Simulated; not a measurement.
# 6-layer 1T-PbCl2 (AA) in a perpendicular field

Wanted: the out-of-plane response of the 6-layer 1T-PbCl2 (AA). A positive field points along +c.

Main program and level: unnamed code; plane-wave DFT, PBE-D3(BJ), built-in PAW.

This is a report of a sequence of runs, with most program output left out.

### 1. The structure

The cell holds 18 atoms: 12 Cl and 6 Pb. Its edges and angles: a = 3.375 Å, b = 3.375 Å, c = 96.766 Å, α = 90.0°, β = 90.0°, γ = 120.0°. Regions: layer 1: 1T-PbCl2, 3 atoms (2 Cl and 1 Pb); layer 2: 1T-PbCl2, 3 atoms (2 Cl and 1 Pb); layer 3: 1T-PbCl2, 3 atoms (2 Cl and 1 Pb); layer 4: 1T-PbCl2, 3 atoms (2 Cl and 1 Pb); layer 5: 1T-PbCl2, 3 atoms (2 Cl and 1 Pb); layer 6: 1T-PbCl2, 3 atoms (2 Cl and 1 Pb). Vacuum lies along c.

### 2. Relaxing the slab

The starting cell is a guess, so the in-plane lattice and the atoms are relaxed first, with the slab cut off from its images along the normal.

input.yaml

```yaml
crystal:
  lattice:
    - [3.374642, 0.0, 0.0]
    - [-1.687321, 2.9225257007, 0.0]
    - [0.0, 0.0, 96.7658677296]
  atoms:
    - { symbol: Cl, position: [0.6666666667, 0.3333333333, 0.3301784064] }
    - { symbol: Pb, position: [0.0, 0.0, 0.3451336347] }
    - { symbol: Cl, position: [0.3333333333, 0.6666666667, 0.360088863] }
    - { symbol: Cl, position: [0.6666666667, 0.3333333333, 0.3921249525] }
    - { symbol: Pb, position: [0.0, 0.0, 0.4070801808] }
    - { symbol: Cl, position: [0.3333333333, 0.6666666667, 0.4220354091] }
    - { symbol: Cl, position: [0.6666666667, 0.3333333333, 0.4540714986] }
    - { symbol: Pb, position: [0.0, 0.0, 0.469026727] }
    - { symbol: Cl, position: [0.3333333333, 0.6666666667, 0.4839819552] }
    - { symbol: Cl, position: [0.6666666667, 0.3333333333, 0.5160180448] }
    - { symbol: Pb, position: [0.0, 0.0, 0.530973273] }
    - { symbol: Cl, position: [0.3333333333, 0.6666666667, 0.5459285014] }
    - { symbol: Cl, position: [0.6666666667, 0.3333333333, 0.5779645909] }
    - { symbol: Pb, position: [0.0, 0.0, 0.5929198192] }
    - { symbol: Cl, position: [0.3333333333, 0.6666666667, 0.6078750475] }
    - { symbol: Cl, position: [0.6666666667, 0.3333333333, 0.639911137] }
    - { symbol: Pb, position: [0.0, 0.0, 0.6548663653] }
    - { symbol: Cl, position: [0.3333333333, 0.6666666667, 0.6698215936] }
  periodic: [true, true, false]
kpoints:
  mp_grid: { grid: [12, 12, 1] }
hamiltonian:
  xc: pbe
  dispersion: d3bj
scf:
  occupations: { method: fermi_dirac, width: 0.05 }
  convergence: { dr2_threshold: 1.0e-09 }
relax:
  f_tol: 0.004
  max_steps: 90
  cell: {}
output:
  write_potential: true
  write_density: true
  volumetric_format: npy
```

On the command line:

```
dft run input.yaml --threads 4 --pin off --max-ram 16384MiB --backend cpu --events-out ev --progress --plain --runs-dir out
```

The job ended after 19 min (4 threads of Arm Neoverse V1, shared host; peak memory 4.8 GiB; 75 min of CPU time).

Relaxation path:

| step | energy less that of the first step (eV) | largest force component (eV/Å) | volume (Å³) |
| --- | --- | --- | --- |
| 1 | 0.0000 | 7.4111 | 954.35 |
| 2 | -20.7325 | 3.1227 | 1040.92 |
| 3 | -27.2983 | 1.3302 | 1139.95 |
| 4 | -30.1571 | 0.4776 | 1243.66 |
| 5 | -31.4697 | 0.0795 | 1352.08 |
| 6 | -31.7923 | 0.0321 | 1455.02 |
| 7 | -31.7955 | 0.0122 | 1447.21 |
| 8 | -31.7960 | 0.0023 | 1447.92 |
| 9 | -31.7967 | 0.0118 | 1447.15 |
| 10 | -31.7969 | 0.0073 | 1446.47 |
| 11 | -31.7970 | 0.0011 | 1446.17 |
| 12* | -32.2298 | 0.0018 | 1446.17 |
| 13 | -32.4045 | 0.0184 | 1504.06 |
| 14 | -32.4725 | 0.0248 | 1560.80 |
| 15 | -32.4843 | 0.0249 | 1571.47 |
| 16 | -32.4934 | 0.0456 | 1576.80 |
| 17 | -32.4984 | 0.0130 | 1584.46 |
| 18 | -32.4983 | 0.0225 | 1587.06 |
| 19 | -32.4986 | 0.0008 | 1586.13 |
| 20 | -32.4986 | 0.0018 | 1586.78 |
| 21* | -32.5022 | 0.0018 | 1586.78 |

Relaxation steps marked * repeat the geometry before them on a plane-wave basis chosen anew for their cell, so energy and pressure can jump there. Relaxation step 18 was tried and not accepted.

The run keeps the 12 symmetry operations that it works with, so distortions that break them were not tested.

```
cell as run  before  after   change
      a (Å)   3.375  4.351  +28.9 %
      b (Å)   3.375  4.351  +28.9 %
```

The atoms that moved most (Å, along periodic axes as changes of fractional coordinates times the final cell, across vacuum about the mean position):

| atom | dx | dy | dz | length |
| --- | --- | --- | --- | --- |
| Cl16 | 0.000 | 0.000 | -0.808 | 0.808 |
| Cl3 | 0.000 | 0.000 | 0.808 | 0.808 |
| Pb2 | 0.000 | 0.000 | 0.763 | 0.763 |
| Pb17 | 0.000 | 0.000 | -0.763 | 0.763 |
| Cl1 | 0.000 | 0.000 | 0.708 | 0.708 |
| Cl18 | 0.000 | 0.000 | -0.708 | 0.708 |
| Cl13 | 0.000 | 0.000 | -0.509 | 0.509 |
| Cl6 | 0.000 | 0.000 | 0.509 | 0.509 |

Numbers from this step:

- gap on the k-mesh: 2.770 eV

The lattice constant a goes from 3.375 to 4.351 Å.

### 3. Atoms held, field 0, start network

A sawtooth potential applies the field, turning back in the middle of the vacuum. With the dipole correction the typed value is the field outside the slab. The induced dipole is small, so the SCF threshold is tight.

The cell differs from the one that the last finished run ended in (c 96.766 → 49.450 Å).

input.yaml

```yaml
crystal:
  lattice:
    - [4.3514262035, 0.0, 0.0]
    - [-2.1757131018, 3.768445635, 0.0]
    - [0.0, 0.0, 49.4501836454]
  atoms:
    - { symbol: Cl, position: [0.6666666667, 0.3333333333, 0.1820013463] }
    - { symbol: Pb, position: [0.0, 0.0, 0.212388137] }
    - { symbol: Cl, position: [0.3333333333, 0.6666666667, 0.2425554151] }
    - { symbol: Cl, position: [0.6666666667, 0.3333333333, 0.2974746183] }
    - { symbol: Pb, position: [0.0, 0.0, 0.327603496] }
    - { symbol: Cl, position: [0.3333333333, 0.6666666667, 0.3577218503] }
    - { symbol: Cl, position: [0.6666666667, 0.3333333333, 0.4124419347] }
    - { symbol: Pb, position: [0.0, 0.0, 0.4425556085] }
    - { symbol: Cl, position: [0.3333333333, 0.6666666667, 0.4726667171] }
    - { symbol: Cl, position: [0.6666666667, 0.3333333333, 0.5273332829] }
    - { symbol: Pb, position: [0.0, 0.0, 0.5574443915] }
    - { symbol: Cl, position: [0.3333333333, 0.6666666667, 0.5875580653] }
    - { symbol: Cl, position: [0.6666666667, 0.3333333333, 0.6422781497] }
    - { symbol: Pb, position: [0.0, 0.0, 0.672396504] }
    - { symbol: Cl, position: [0.3333333333, 0.6666666667, 0.7025253817] }
    - { symbol: Cl, position: [0.6666666667, 0.3333333333, 0.7574445849] }
    - { symbol: Pb, position: [0.0, 0.0, 0.787611863] }
    - { symbol: Cl, position: [0.3333333333, 0.6666666667, 0.8179986537] }
kpoints:
  mp_grid: { grid: [18, 18, 1] }
  band_path:
    path: [[0, 0, 0], [0.5, 0, 0], [0.33333333, 0.33333333, 0], [0, 0, 0]]
    npoints: 16
hamiltonian:
  xc: pbe
  dispersion: d3bj
scf:
  occupations: { method: fermi_dirac, width: 0.02585 }
  convergence: { dr2_threshold: 1.0e-10 }
efield:
  axis: 3
  dipole_correction: true
  ramp_position: 0.97
  ramp_width: 0.06
  amplitude: 0
output:
  dos: { projected: true, e_range: [-6, 5] }
  write_potential: true
  write_density: true
  volumetric_format: npy
  elf: true
```

The job ended after 4.2 min (4 threads; peak memory 4.2 GiB; 17 min of CPU time).

Numbers from this step:

```yaml
dipole_along_the_normal: 2.33e-7 e·Å
gap_along_the_path: 2.770 eV
smallest_direct_gap_along_the_path: 3.103 eV
ionisation_energy_upper_face: 7.148 eV
electron_affinity_upper_face: 4.378 eV
gap_the_smaller_of_path_and_mesh: 2.770 eV
```

The electron's electrostatic potential energy less the Fermi level oscillates, so the rows of the table below give means over windows of 5.7 Å about each position, cut where the curve ends. Its maxima inside the range that stand out by 2 % of the span (Å: eV): 13.3: 2.01, 19.1: 1.97, 24.7: 1.96, 30.4: 1.97, 36.1: 2.01. Its minima: 10.9: -4.41, 16.5: -4.44, 22.1: -4.45, 27.3: -4.45, 33.0: -4.44, 38.6: -4.41.

Running mean over a fixed 2.6 Å (it still follows the layers) of the planar mean; the ramp of the sawtooth is left out. Electron's electrostatic potential energy less the Fermi level against z; means over each step:

z (Å), electron's electrostatic potential energy less the Fermi level (eV) and a bar from the least value:
```
     6.56       4.07 ##############################
    12.26      -1.37 
    17.96      -1.40 
    23.66      -1.40 
    29.36      -1.40 
    35.06      -1.38 
    40.76       0.40 ##########
```

The density of states has structure finer than the step of the table below, so its rows give means over 0.25 eV, whole bins alone (the curve runs from -6 to 3.04 eV). Peaks (eV: height): -2.910: 55.9, -2.860: 51.4, -2.800: 44.8, -2.720: 45.1, -2.610: 46.4, -1.730: 53.9, -1.670: 47.9.

Density of states against energy, zero at the Fermi level of the run, which the smearing sets inside the gap; means over each step:

energy (eV), density of states (states/eV a cell) and a bar:
```
    -5.00        0.0 
    -4.75        1.4 #
    -4.50       11.7 #########
    -4.25       19.5 ###############
    -4.00       26.0 ####################
    -3.75       23.5 ##################
    -3.50       28.5 ######################
    -3.25       25.0 ###################
    -3.00       31.7 ########################
    -2.75       39.2 ##############################
    -2.50       32.3 #########################
    -2.25        3.3 ###
    -2.00        9.3 #######
    -1.75       35.8 ###########################
    -1.50        4.8 ####
    -1.25        0.0 
    -1.00        0.0 
    -0.75        0.0 
    -0.50        0.0 
    -0.25        0.0 
     0.00        0.0 
     0.25        0.0 
     0.50        0.0 
     0.75        0.0 
     1.00        0.0 
     1.25        0.0 
     1.50        0.9 #
     1.75        2.4 ##
     2.00        3.6 ###
     2.25        8.4 ######
     2.50       14.8 ###########
     2.75        9.0 #######
```

Projected DOS per atom over height of the atomic layer and energy from the Fermi level. Layers: Cl Pb Cl Cl Pb Cl Cl Pb Cl Cl Pb Cl Cl Pb Cl Cl Pb Cl from below.

Ten even steps from '_' (0.00 states/eV) to '@' (3.53 states/eV), each cell a mean:
```
__--____--____--____--____--____--__
__==____==____==____==____==____==__
__..____..____..____..____..____..__
____________________________________
____________________________________
____________________________________
____________________________________
____________________________________
____________________________________
____________________________________
____________________________________
==..====..====..====..====..====..==
..__....__....__....__....__....__..
**__****__****__****__****__****__**
@@__**##__####__####__####__##**__@@
++..++++..++++..++++..++++..++++..++
==..++==..====..====..====..==++..==
--::==--::====::====::====::--==::--
____............................____
____________________________________
____________________________________
____________________________________
```
Columns: height of the atomic layer (Å) from 9 to 40.5 (not evenly spaced); rows upwards: energy from the Fermi level (eV) from -5.96 to 3.04.

Electronic bands along the path, in eV, zero at the Fermi level of the run, which the smearing sets inside the gap:

```csv
point,band 81,band 82,band 83,band 84,band 85,band 86,band 87,band 88
Γ,-2.03,-1.90,-1.80,-1.74,1.37,1.41,1.48,1.55
halfway,-1.87,-1.78,-1.71,-1.66,2.09,2.13,2.21,2.29
M,-1.84,-1.81,-1.79,-1.75,2.37,2.38,2.39,2.41
halfway,-1.71,-1.68,-1.64,-1.61,2.77,2.78,2.80,2.83
K,-1.64,-1.54,-1.46,-1.40,3.38,3.38,3.43,3.43
halfway,-1.78,-1.75,-1.73,-1.71,2.45,2.50,2.57,2.64
Γ,-2.03,-1.90,-1.80,-1.74,1.37,1.41,1.48,1.55
```

Electrostatic potential energy in the ca plane at fractional y = 0.000, with atoms of Pb within 0.2 Å of it. With pseudopotentials it is smooth inside the atoms' cores, unlike the true potential.

Ten even steps from '0' (-38 eV) to '9' (7 eV), each cell a mean:
```
99999999999999999999861020068999999984011037
99999999999999999999974000478999999987200268
99999999999999999999988656889999999998766789
99999999999999999999999888999999999999888899
99999999999999999999999999999999999999999999
99999999999999999999999999999999999999999999
99999999999999999999999999999999999999999999
99999999999999999999998878899999999998888889
99999999999999999999986323689999999987522578
99999999999999999999872000278999999985000048
99999999999999999999860131058999999973022027
```
Columns run along c (16.0 Å, from fractional 0.04 to 0.36 of the cell; values clipped at the 3rd and 97th percentile), rows up along a (4.4 Å). Atoms in or near the plane, at fractional coordinates: Pb at (0.21, 0.00), Pb at (0.33, 0.00).

ELF in the ca plane at fractional y = 0.000, with atoms of Pb within 0.2 Å of it. It is the smooth field of the valence electrons, not physical close to the nuclei.

Values, 6 rows by 16 columns, each cell a mean:
```
0.00 0.00 0.00 0.00 0.00 0.00 0.01 0.19 0.29 0.32 0.13 0.01 0.03 0.31 0.21 0.34
0.00 0.00 0.00 0.00 0.00 0.02 0.17 0.21 0.26 0.23 0.21 0.05 0.16 0.19 0.29 0.20
0.00 0.00 0.00 0.00 0.00 0.08 0.45 0.60 0.16 0.23 0.60 0.14 0.43 0.48 0.08 0.41
0.00 0.00 0.00 0.00 0.00 0.07 0.40 0.52 0.14 0.19 0.52 0.12 0.38 0.39 0.09 0.33
0.00 0.00 0.00 0.00 0.00 0.01 0.09 0.15 0.32 0.30 0.13 0.03 0.09 0.20 0.36 0.22
0.00 0.00 0.00 0.00 0.00 0.00 0.01 0.22 0.22 0.28 0.16 0.00 0.03 0.34 0.11 0.35
```
Columns run along c (16.0 Å, from fractional 0.04 to 0.36 of the cell), rows up along a (4.4 Å). Atoms in or near the plane, at fractional coordinates: Pb at (0.21, 0.00), Pb at (0.33, 0.00).

Valence density in the ca plane at fractional y = 0.000, with atoms of Pb within 0.2 Å of it. It is the smooth field of the valence electrons, not physical close to the nuclei.

Ten steps, logarithmic in the rise over the least value, from '0' (0.00 × 1e0 e/Å³) to '9' (9.15 × 1e0 e/Å³), each cell a mean:
```
00000000000000000000136898631000000024799752
00000000000000000000124676421000000013566531
00000000000000000000112333211000000112333321
00000000000000000001111111111110001111111111
00000000000000000012221111122210011221111112
00000000000000000012221101122210011222110112
00000000000000000011211111112110001121111112
00000000000000000001111222211100000111222211
00000000000000000000123455321000000012455421
00000000000000000000135787531000000014688642
00000000000000000000136999641000000025899852
```
Columns run along c (16.0 Å, from fractional 0.04 to 0.36 of the cell), rows up along a (4.4 Å). Atoms in or near the plane, at fractional coordinates: Pb at (0.21, 0.00), Pb at (0.33, 0.00).

The gap is 2.77 eV, with the valence edge 7.15 eV and the conduction edge 4.38 eV under the upper vacuum level. Spin-orbit coupling, left out in this run, matters for the bands of elements this heavy.

### 4. Single point, field 0.1 V/Å

Changes to input.yaml since step 3:

```diff
@@ -40,5 +40,4 @@
   ramp_width: 0.06
-  amplitude: 0
+  amplitude: 0.1
 output:
-  dos: { projected: true, e_range: [-6, 5] }
   write_potential: true
@@ -46,2 +45 @@
   volumetric_format: npy
-  elf: true
```

Run time: 4.6 min. Hardware: 4 threads; peak memory 4 GiB; 18 min of CPU time.

The dipole is 0.213 e·Å, and the gap 2.119 eV.

### 5. Atoms held, field -0.1 V/Å

Changes to input.yaml since step 4:

```diff
@@ -40,3 +40,3 @@
   ramp_width: 0.06
-  amplitude: 0.1
+  amplitude: -0.1
 output:
```

The job ended after 4.6 min (4 threads; peak memory 4 GiB; 18 min of CPU time).

The dipole is -0.213 e·Å, and the gap 2.119 eV.

### 6. Single point, field 0.2 V/Å

Changes to input.yaml since step 5:

```diff
@@ -40,3 +40,3 @@
   ramp_width: 0.06
-  amplitude: -0.1
+  amplitude: 0.2
 output:
```

Run time: 4.7 min. Hardware: 4 threads; peak memory 4 GiB.

The dipole is 0.426 e·Å, and the gap 1.265 eV.

### 7. Atoms held, field 0.3 V/Å

Changes to input.yaml since step 6:

```diff
@@ -40,3 +40,3 @@
   ramp_width: 0.06
-  amplitude: 0.2
+  amplitude: 0.3
 output:
```

It took 5.1 min on 4 threads; peak memory 4 GiB; 20 min of CPU time.

The dipole is 0.639 e·Å, and the gap 0.389 eV.

### 8. Response, atoms held

This step: plane-wave DFT, PBE-D3(BJ), built-in PAW; response to a field along the normal, atoms held.

The dipoles give the slope, and the difference of two potentials shows where the field is screened.

This step gave:

```
equivalent conductor thickness p/(ε₀AE) : 23.50 Å
distance between the outer atoms        : 31.45 Å
```

Dipole of the cell against applied field:

```
applied field (V/Å)  dipole of the cell (e·Å)
             -0.100                    -0.213
              0.000                         0
              0.100                     0.213
              0.200                     0.426
              0.300                     0.639
```

Local field over the applied field, running mean. From the potentials at -0.1 and 0.1 V/Å; running mean over 2.8 Å. The local field over applied field by z:

```csv
z (Å),local field over applied field
5,0.998
6,0.983
7,0.874
8,0.624
9,0.345
10,0.182
11,0.185
12,0.326
13,0.456
14,0.432
15,0.274
16,0.170
17,0.216
18,0.377
19,0.463
20,0.390
21,0.227
22,0.167
23,0.260
24,0.421
25,0.456
26,0.338
27,0.191
28,0.180
29,0.315
30,0.449
31,0.436
32,0.283
33,0.171
34,0.210
35,0.369
36,0.465
37,0.400
38,0.235
39,0.166
40,0.251
41,0.492
42,0.774
43,0.954
44,0.995
```

The induced electron density oscillates, so the rows of the table below give means over windows of 1 Å about each position, cut where the curve ends. Its maxima inside the range that stand out by 2 % of the span (Å: e/Å³ per V/Å): 8.1: 0.00303, 10.9: 2.9e-4, 14.0: 0.00233, 16.5: 2.7e-4, 19.6: 0.00232, 22.3: 2.9e-4, 25.4: 0.00230, 27.9: 2.8e-4, 31.0: 0.00233, 33.7: 2.8e-4, 36.7: 0.00231, 39.3: 3.4e-4. Its minima: 10.2: -3.4e-4, 12.6: -0.00229, 15.8: -2.8e-4, 18.4: -0.00233, 21.6: -2.8e-4, 24.0: -0.00230, 27.2: -2.9e-4, 29.8: -0.00232, 33.0: -2.7e-4, 35.4: -0.00233, 38.6: -2.9e-4, 41.3: -0.00303.

Electrons, planar mean, per unit field. The induced electron density by z; means over each step:

z (Å), induced electron density (e/Å³ per V/Å) and a bar from the least value:
```
        5    0.00001 ###############
        6    0.00007 ###############
        7    0.00067 ###################
        8    0.00252 ##############################
        9    0.00137 #######################
       10   -0.00001 ##############
       11   -0.00003 ##############
       12   -0.00132 ######
       13   -0.00130 #######
       14    0.00184 ##########################
       15    0.00091 ####################
       16   -0.00006 ##############
       17   -0.00035 ############
       18   -0.00171 ####
       19   -0.00019 #############
       20    0.00182 ##########################
       21    0.00045 #################
       22    0.00004 ###############
       23   -0.00080 ##########
       24   -0.00187 ###
       25    0.00107 #####################
       26    0.00141 #######################
       27    0.00009 ###############
       28    0.00000 ##############
       29   -0.00124 #######
       30   -0.00146 ######
       31    0.00179 ##########################
       32    0.00098 #####################
       33   -0.00005 ##############
       34   -0.00028 #############
       35   -0.00166 ####
       36   -0.00039 ############
       37    0.00185 ##########################
       38    0.00053 ##################
       39    0.00004 ###############
       40   -0.00065 ##########
       41   -0.00236 
       42   -0.00150 #####
       43   -0.00021 #############
       44   -0.00002 ##############
```

The smaller of the gaps on the path and on the k-mesh, counted as 0 under 0.03 eV. Gap against applied field:

```
applied field (V/Å)  gap (eV)
             -0.100      2.12
              0.000      2.77
              0.100      2.12
              0.200      1.27
              0.300     0.389
```

By hand: between -0.1 and 0.1 V/Å the dipole changes by 0.4259 e·Å, a slope of 2.130 e·Å²/V. A perfect conductor of thickness t has p = ε₀AEt, so t = 180.95 × 2.130 / 16.398 = 23.50 Å (e/ε₀ = 180.95 V·Å, A in Å²).

The induced dipole is that of a conductor 23.50 Å thick.

### 9. Results

```
gap without field                          : 2.77 eV
ionisation energy, upper face              : 7.15 eV
electron affinity, upper face              : 4.38 eV
equivalent conductor thickness, atoms held : 23.5 Å
```

In words: The induced dipole equals that of a perfect conductor 23.50 Å thick, while the outer atoms lie 31.45 Å apart; an out-of-plane ε follows only once a thickness t is chosen, by 1 − 1/ε = 23.50 Å / t. The gap goes from 2.77 eV to 0.39 eV at 0.3 V/Å. In a field the lowest empty level of a wide-gap layer can be a state in the vacuum, whose place depends on the cell. With the field reversed the gap is 2.12 eV at -0.1 V/Å. Semilocal functionals give gaps that are too small, and excitons are not included. Spin-orbit coupling is left out, which matters for the bands of elements this heavy.

[Logs are printed without paths, hosts, clocks, repeated set-up lines and the standing remarks that a program may print on its own settings, such as how far it seeks lower states.]

[Hosts, paths, dates, database ids (printed as entryN), source tags and the programs' standing remarks are cut or masked in the printed files.]

[Maps of the electrostatic potential energy from the program leave out the sawtooth potential of an applied field or a dipole correction, so their vacuum need not be flat; planar profiles and work functions include it.]
